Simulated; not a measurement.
## TiSi (model cell, started as CsCl type), mode at q = (0, -0.5, -0.5) of 191.4i cm⁻¹, pattern of space group no. 65: energy from the parent against largest atomic shift, fitted and tested on a withheld row

System: TiSi (model cell, started as CsCl type), mode at q = (0, -0.5, -0.5) of 191.4i cm⁻¹, pattern of space group no. 65, 2 Ti and 2 Si in the cell. Cell as run: a = 3.079, b = 4.354, c = 4.354 Å, angles 90.0, 90.0, 90.0°, 4 atoms. From the study “What TiSi (model cell, started as CsCl type) distorts into”.

Method: DFT PBEsol, scalar-relativistic, plane waves, PAW. Settings shared by all rows: cutoff 420 eV, Methfessel-Paxton occupations, smearing width 0.15 eV. Each path keeps the symmetry of its pattern, so a lower phase may lie along a pattern not tried. The starting cell was built on a prototype and not taken from a measurement, so the phase need not exist.

The table, with one value held back:

```
largest atomic shift (Å)  energy from the parent (meV/atom)
                       0                               0.00
                    0.04                              -3.00
                    0.08                             -11.46
                    0.14                                  ?
                    0.22                             -56.57
                    0.32                             -64.51
                    0.45                              35.17
```

**Question.** Choose a law, fit it, and give the withheld energy from the parent (largest atomic shift = 0.14 Å).

**Law.** Measured from the parent, where it is zero, the energy is expanded in even powers of the amplitude, as for a mode whose two signs are alike. In symbols, E = c2 u² + c4 u⁴ + c6 u⁶, with energy from the parent in meV/atom.

**Fit.** Least squares on 5 rows gives c2 = -1730.67, c4 = 12142.2 and c6 = -13522.

```
largest atomic shift (Å)  computed      fit  computed − fit
                    0.04     -3.00   -2.738          -0.262
                    0.08    -11.46  -10.582          -0.878
                    0.22    -56.57  -56.854           0.284
                    0.32    -64.51  -64.420          -0.090
                    0.45     35.17   35.162           0.008
```

The quadratic term is negative, so the parent is unstable along this mode; the fit's minimum lies at u = 0.288 Å, 67.7 meV/atom down.

**Prediction.** At largest atomic shift = 0.14 Å the law predicts -29.358 meV/atom. The computed value is -30.52 meV/atom, 1.162 below the prediction (4.0 % of it). The row lies between fitted rows, so this is an interpolation. The miss is 2.7 times the rms residual of the fit, 0.431.

Measured cost of this study's runs, whether or not they are used above (PBEsol, TiSi, cutoff 420 eV), all on 4 threads of Arm Neoverse V2, shared host:

| run | atoms | k-mesh | q-mesh | runs | wall time |
| --- | --- | --- | --- | --- | --- |
| SCF | 2 | 6×6×6 | – | 1 | 0.47 s |
| cell relaxation | 2 | 12×12×12 | – | 2 | 1.6 to 2.2 s each |
| DFPT phonons | 2 | 12×12×12 | 4×4×4 | 1 | 2 min |
| SCF | 8 | 10×8×4 | – | 9 | 4.6 to 7.4 s each |
| cell relaxation | 8 | 10×8×4 | – | 1 | 62 s |
| DFPT phonons | 8 | 10×8×4 | – | 1 | 2.1 min |
| SCF | 4 | 12×8×8 | – | 14 | 1.4 to 3 s each |
| cell relaxation | 4 | 12×8×8 | – | 1 | 35 s |
| DFPT phonons | 4 | 12×8×8 | – | 1 | 31 s |

[Logs are printed without paths, hosts, clocks, repeated set-up lines and the standing remarks that a program may print on its own settings, such as how far it seeks lower states.]

[Hosts, paths, dates, database ids (printed as entryN), source tags and the programs' standing remarks are cut or masked in the printed files.]
